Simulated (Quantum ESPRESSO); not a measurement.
# puckered GeSe, 1 layer: a series in strain along the first axis, part 2 of 7

What law, if any, do the results for puckered GeSe, 1 layer follow against strain along the first axis?

Quantum ESPRESSO 7.5; plane-wave DFT, PBE, GBRV ultrasoft pseudopotentials.

So far. Step 2 (Variable-cell relaxation of the reference):  The last row is no step: it is a fresh SCF in the final cell with a new plane-wave basis, -0 meV from the row before.

## Step 3: Relaxing the ions, -4 %

m0.relax.in reads:

```
&control
  prefix = 'm0.relax'
  outdir = './out'
  pseudo_dir = './pseudo'
  nstep = 40
  forc_conv_thr = 0.0003
  calculation = 'relax'
  tstress = .true.
/
&system
  ibrav = 0
  nat = 4
  ntyp = 2
  ecutwfc = 50
  ecutrho = 250
  occupations = 'smearing'
  smearing = 'fd'
  degauss = 0.002
/
&electrons
  conv_thr = 1e-09
  mixing_beta = 0.4
  electron_maxstep = 120
  mixing_mode = 'plain'
/
&ions
/
ATOMIC_SPECIES
  Ge  72.6300  ge_pbe_v1.4.uspp.F.UPF
  Se  78.9710  se_pbe_v1.uspp.F.UPF
CELL_PARAMETERS angstrom
  4.11531745056000 0.00000000000000 0.00000000000000
  0.00000000000000 3.97134364500000 0.00000000000000
  0.00000000000000 0.00000000000000 17.59600000000000
ATOMIC_POSITIONS crystal
  Ge  0.043850895600 0.000000000000 0.431073223400
  Se  0.456149104400 0.500000000000 0.426184192800
  Se  0.956149104400 0.000000000000 0.573815807200
  Ge  0.543850895600 0.500000000000 0.568926776600
K_POINTS automatic
  8 8 1 0 0 0
```

On the command line:

```sh
> OMP_NUM_THREADS=1 mpirun -n 4 pw.x -nk 4 -in m0.relax.in > m0.relax.out
```

The program printed:

```text
[banner, memory and clock lines left out]
Program PWSCF v.7.5 starts
[citation notice left out]

[...]
Message from routine setup:
[...]
bravais-lattice index     =            0
     lattice parameter (alat)  =       7.7768  a.u.
     unit-cell volume          =    1940.6685 (a.u.)^3
     number of atoms/cell      =            4
     number of atomic types    =            2
     number of electrons       =        40.00
     number of Kohn-Sham states=           24
     kinetic-energy cutoff     =      50.0000  Ry
     charge density cutoff     =     250.0000  Ry
     scf convergence threshold =      1.0E-09
     mixing beta               =       0.4000
     number of iterations used =            8  plain     mixing
     energy convergence thresh.=      1.0E-04
     force convergence thresh. =      3.0E-04
     Exchange-correlation= SLA  PW   PBE  PBE
                           (   1   4   3   4   0   0   0)
     nstep                     =           40

[...]
PseudoPot. # 1 for Ge read from file:
     ./pseudo/ge_pbe_v1.4.uspp.F.UPF
     Pseudo is Ultrasoft + core correction, Zval = 14.0
     Generated by new atomic code, or converted to UPF format
     Using radial grid of  873 points,  6 beta functions with:
                l(1) =   0
                l(2) =   0
                l(3) =   1
                l(4) =   1
                l(5) =   2
                l(6) =   2
     Q(r) pseudized with  8 coefficients,  rinner =    1.400   1.400   1.400
                                                       1.400   1.400

     PseudoPot. # 2 for Se read from file:
     ./pseudo/se_pbe_v1.uspp.F.UPF
     Pseudo is Ultrasoft + core correction, Zval =  6.0
     Generated by new atomic code, or converted to UPF format
     Using radial grid of  877 points,  6 beta functions with:
                l(1) =   0
                l(2) =   0
                l(3) =   1
                l(4) =   1
                l(5) =   2
                l(6) =   2
     Q(r) pseudized with  8 coefficients,  rinner =    1.300   1.300   1.300
                                                       1.300   1.300

     atomic species   valence    mass     pseudopotential
     Ge               14.00    72.63000     Ge( 1.00)
     Se                6.00    78.97100     Se( 1.00)

      4 Sym. Ops. (no inversion) found ( 2 have fractional translation)

[...]
number of k points=    25  Fermi-Dirac smearing, width (Ry)=  0.0020
[...]
Dense  grid:   129533 G-vectors     FFT dimensions: (  40,  40, 180)

     Smooth grid:    92687 G-vectors     FFT dimensions: (  36,  36, 150)

     Initial potential from superposition of free atoms

     starting charge      39.9981, renormalised to      40.0000

     negative rho (up, down):  2.117E-04 0.000E+00
     Starting wfcs are   26 randomized atomic wfcs

     per-process dynamical memory:   113.9 Mb

     Self-consistent Calculation

     iteration #  1     ecut=    50.00 Ry     beta= 0.40
     Davidson diagonalization with overlap
     ethr =  1.00E-02,  avg # of iterations =  2.3

     Threshold (ethr) on eigenvalues was too large:
     Diagonalizing with lowered threshold

     Davidson diagonalization with overlap
     ethr =  1.76E-04,  avg # of iterations =  3.0

     negative rho (up, down):  2.229E-04 0.000E+00

     total energy              =    -514.55156754 Ry
     estimated scf accuracy    <       0.06907615 Ry

     iteration #  2     ecut=    50.00 Ry     beta= 0.40
[...]
negative rho (up, down):  2.680E-04 0.000E+00

[...]
total energy              =    -514.56168757 Ry
     estimated scf accuracy    <       0.00828149 Ry

     iteration #  3     ecut=    50.00 Ry     beta= 0.40
[...]
negative rho (up, down):  3.277E-04 0.000E+00

[...]
total energy              =    -514.56181238 Ry
     estimated scf accuracy    <       0.00229796 Ry

     iteration #  4     ecut=    50.00 Ry     beta= 0.40
[...]
negative rho (up, down):  3.469E-04 0.000E+00

[...]
total energy              =    -514.56196845 Ry
     estimated scf accuracy    <       0.00006243 Ry

     iteration #  5     ecut=    50.00 Ry     beta= 0.40
[...]
negative rho (up, down):  3.583E-04 0.000E+00

[...]
total energy              =    -514.56202150 Ry
     estimated scf accuracy    <       0.00000974 Ry

     iteration #  6     ecut=    50.00 Ry     beta= 0.40
[...]
negative rho (up, down):  3.660E-04 0.000E+00

[...]
total energy              =    -514.56202321 Ry
     estimated scf accuracy    <       0.00000068 Ry

     iteration #  7     ecut=    50.00 Ry     beta= 0.40
[...]
negative rho (up, down):  3.706E-04 0.000E+00

[...]
total energy              =    -514.56202342 Ry
     estimated scf accuracy    <       0.00000013 Ry

     iteration #  8     ecut=    50.00 Ry     beta= 0.40
[...]
negative rho (up, down):  3.737E-04 0.000E+00

[...]
total energy              =    -514.56202347 Ry
     estimated scf accuracy    <       0.00000001 Ry

     iteration #  9     ecut=    50.00 Ry     beta= 0.40
[...]
negative rho (up, down):  3.756E-04 0.000E+00

[...]
total energy              =    -514.56202347 Ry
     estimated scf accuracy    <          1.4E-09 Ry

     iteration # 10     ecut=    50.00 Ry     beta= 0.40
[...]
negative rho (up, down):  3.786E-04 0.000E+00

[...]
End of self-consistent calculation

          k = 0.0000 0.0000 0.0000 ( 11599 PWs)   bands (ev):

   -25.2478 -25.2417 -25.2390 -25.2379 -25.2301 -25.2228 -25.2149 -25.2109
   -25.2100 -25.2049 -15.0240 -13.6029  -7.9354  -6.5449  -4.6664  -4.2509
    -4.0913  -2.8382  -2.5181  -1.4416   0.8595   1.9715   2.8050   3.1486

          k = 0.0000 0.1295 0.0000 ( 11617 PWs)   bands (ev):

   -25.2471 -25.2423 -25.2393 -25.2374 -25.2297 -25.2230 -25.2150 -25.2106
   -25.2103 -25.2048 -14.9237 -13.5598  -8.2392  -6.8517  -4.7380  -4.1884
    -3.8753  -2.7534  -2.1885  -1.4823   0.8496   2.4075   2.6260   3.0761

[...]
the Fermi energy is    -0.0881 ev

!    total energy              =    -514.56202348 Ry
     estimated scf accuracy    <          8.6E-11 Ry
     smearing contrib. (-TS)   =      -0.00000000 Ry
     internal energy E=F+TS    =    -514.56202348 Ry

     The total energy is F=E-TS. E is the sum of the following terms:
     one-electron contribution =   -1318.90010945 Ry
     hartree contribution      =     679.40374774 Ry
     xc contribution           =    -175.83812611 Ry
     ewald contribution        =     300.77246434 Ry

     convergence has been achieved in  10 iterations

     negative rho (up, down):  3.786E-04 0.000E+00

     Forces acting on atoms (cartesian axes, Ry/au):

     atom    1 type  1   force =    -0.00934635   -0.00000000   -0.00235712
     atom    2 type  2   force =     0.00934635    0.00000000   -0.00427124
     atom    3 type  2   force =     0.00934635    0.00000000    0.00427124
     atom    4 type  1   force =    -0.00934635    0.00000000    0.00235712

     Total force =     0.019925     Total SCF correction =     0.000031

     Computing stress (Cartesian axis) and pressure

     negative rho (up, down):  3.786E-04 0.000E+00
          total   stress  (Ry/bohr**3)                   (kbar)     P=        7.06
   0.00007741   0.00000000   0.00000000           11.39        0.00        0.00
   0.00000000   0.00005138   0.00000000            0.00        7.56        0.00
   0.00000000   0.00000000   0.00001523            0.00        0.00        2.24

     BFGS Geometry Optimization
     Energy error            =      4.0E-04 Ry
     Gradient error          =      9.3E-03 Ry/Bohr

     number of scf cycles    =   1
     number of bfgs steps    =   0

     energy             new  =    -514.5620234760 Ry

     new trust radius        =       0.0102760825 bohr
     new conv_thr            =       0.0000000010 Ry

ATOMIC_POSITIONS (crystal)
Ge               0.0426490739       -0.0000000000        0.4310023360
Se               0.4573509261        0.5000000000        0.4260557406
Se               0.9573509261        0.0000000000        0.5739442594
Ge               0.5426490739        0.5000000000        0.5689976640

[...]
NEW-OLD atomic charge density approx. for the potential

     negative rho (up, down):  3.785E-04 0.000E+00

     per-process dynamical memory:   119.0 Mb

[...]
!    total energy              =    -514.56239021 Ry
[...]
Total force =     0.016919     Total SCF correction =     0.000046
[...]
number of bfgs steps    =   1
[...]
energy             new  =    -514.5623902054 Ry
[...]
WARNING: bfgs curvature condition failed, Theta= 0.943
     new trust radius        =       0.0113036907 bohr
[...]
!    total energy              =    -514.56272382 Ry
[...]
Total force =     0.013743     Total SCF correction =     0.000022
[...]
number of bfgs steps    =   2
[...]
energy             new  =    -514.5627238178 Ry
[...]
new trust radius        =       0.0169555361 bohr
[...]
!    total energy              =    -514.56309934 Ry
[...]
Total force =     0.009493     Total SCF correction =     0.000008
[...]
number of bfgs steps    =   3
[...]
energy             new  =    -514.5630993391 Ry
[...]
new trust radius        =       0.0254333041 bohr
[...]
!    total energy              =    -514.56341671 Ry
[...]
Total force =     0.004716     Total SCF correction =     0.000011
[...]
number of bfgs steps    =   4
[...]
energy             new  =    -514.5634167060 Ry
[...]
new trust radius        =       0.0173096963 bohr
[...]
!    total energy              =    -514.56349752 Ry
[...]
Total force =     0.003812     Total SCF correction =     0.000005
[...]
number of bfgs steps    =   5
[...]
energy             new  =    -514.5634975192 Ry
[...]
new trust radius        =       0.0060688360 bohr
[...]
!    total energy              =    -514.56351761 Ry
[...]
Total force =     0.003656     Total SCF correction =     0.000014
[...]
number of bfgs steps    =   6
[...]
energy             new  =    -514.5635176144 Ry
[...]
new trust radius        =       0.0066757196 bohr
[...]
!    total energy              =    -514.56354030 Ry
[...]
Total force =     0.003266     Total SCF correction =     0.000003
[...]
number of bfgs steps    =   7
[...]
energy             new  =    -514.5635402972 Ry
[...]
new trust radius        =       0.0100135794 bohr
[...]
Self-consistent Calculation

     iteration #  1     ecut=    50.00 Ry     beta= 0.40
     Davidson diagonalization with overlap
     ethr =  1.00E-06,  avg # of iterations =  3.0

     Threshold (ethr) on eigenvalues was too large:
     Diagonalizing with lowered threshold

     Davidson diagonalization with overlap
     ethr =  5.78E-09,  avg # of iterations =  5.3

     negative rho (up, down):  3.751E-04 0.000E+00

     total energy              =    -514.56356906 Ry
     estimated scf accuracy    <       0.00000170 Ry

[...]
iteration #  7     ecut=    50.00 Ry     beta= 0.40
[...]
negative rho (up, down):  3.735E-04 0.000E+00

[...]
End of self-consistent calculation

          k = 0.0000 0.0000 0.0000 ( 11599 PWs)   bands (ev):

   -25.2762 -25.2726 -25.2694 -25.2684 -25.2649 -25.2565 -25.2506 -25.2475
   -25.2452 -25.2410 -14.8965 -13.4986  -7.8833  -6.6359  -4.5473  -4.1535
    -4.0721  -2.6554  -2.6233  -1.5286   0.8964   2.3532   3.1063   3.1805

          k = 0.0000 0.1295 0.0000 ( 11617 PWs)   bands (ev):

   -25.2755 -25.2731 -25.2697 -25.2679 -25.2645 -25.2568 -25.2507 -25.2469
   -25.2457 -25.2409 -14.7982 -13.4583  -8.1709  -6.9110  -4.6184  -4.0981
    -3.8429  -2.6730  -2.1931  -1.5711   0.8876   2.7244   2.7468   3.0567

[...]
the Fermi energy is    -0.0345 ev

!    total energy              =    -514.56356930 Ry
     estimated scf accuracy    <          2.4E-12 Ry
     smearing contrib. (-TS)   =      -0.00000000 Ry
     internal energy E=F+TS    =    -514.56356930 Ry

     The total energy is F=E-TS. E is the sum of the following terms:
     one-electron contribution =   -1316.74568039 Ry
     hartree contribution      =     678.32266098 Ry
     xc contribution           =    -175.80349451 Ry
     ewald contribution        =     299.66294461 Ry

     convergence has been achieved in   7 iterations

     negative rho (up, down):  3.735E-04 0.000E+00

     Forces acting on atoms (cartesian axes, Ry/au):

     atom    1 type  1   force =     0.00067863    0.00000000    0.00138747
     atom    2 type  2   force =    -0.00067863    0.00000000   -0.00080761
     atom    3 type  2   force =    -0.00067863    0.00000000    0.00080761
     atom    4 type  1   force =     0.00067863   -0.00000000   -0.00138747

     Total force =     0.002645     Total SCF correction =     0.000010

     Computing stress (Cartesian axis) and pressure

     negative rho (up, down):  3.735E-04 0.000E+00
          total   stress  (Ry/bohr**3)                   (kbar)     P=        3.38
   0.00003820   0.00000000   0.00000000            5.62        0.00        0.00
   0.00000000   0.00003296   0.00000000            0.00        4.85        0.00
   0.00000000   0.00000000  -0.00000225            0.00        0.00       -0.33

     Energy error            =      2.9E-05 Ry
     Gradie
```

It took 7.2 min on 4 MPI ranks of Arm Neoverse V2, shared host; peak memory 0.94 GiB.

Relaxation path:

```tsv
step	energy less that of the first step (eV)	largest force (eV/Å)
1	0.0000	0.2642
2	-0.0050	0.2256
3	-0.0095	0.1844
4	-0.0146	0.1274
5	-0.0190	0.0687
6	-0.0201	0.0688
7	-0.0203	0.0660
8	-0.0206	0.0571
9	-0.0210	0.0397
10	-0.0214	0.0409
11	-0.0215	0.0413
12	-0.0217	0.0355
13	-0.0218	0.0220
14	-0.0219	0.0111
15	-0.0219	0.0025
```

The atoms that moved most (Å):

```tsv
atom	dx	dy	dz	length
Se3	0.043	0.000	0.036	0.056
Se2	0.043	0.000	-0.036	0.056
Ge4	-0.043	0.000	-0.022	0.048
Ge1	-0.043	0.000	0.022	0.048
```

The relaxed structure:

```xyz
4
Lattice="4.1153 0.0000 0.0000 0.0000 3.9713 0.0000 0.0000 0.0000 17.5960" Properties=species:S:1:pos:R:3
Ge    0.1374    0.0000    7.6072
Se    1.9202    1.9857    7.4631
Se    3.9779    0.0000   10.1329
Ge    2.1951    1.9857    9.9888
```

The relaxation lowers the energy by 5 meV an atom.

This step gave:

| Item | Value |
| --- | --- |
| free energy | -7000.9949 eV |
| Fermi energy | -0.0419 eV |

(Part 2 of 7 ends here.)

[Logs are printed without paths, hosts, clocks, repeated set-up lines and the standing remarks that a program may print on its own settings, such as how far it seeks lower states.]

[Hosts, paths, dates, database ids (printed as entryN), source tags and the programs' standing remarks are cut or masked in the printed files.]

[Maps of the electrostatic potential energy from the unnamed code leave out the sawtooth potential of an applied field or a dipole correction, so their vacuum need not be flat; planar profiles and work functions include it.]
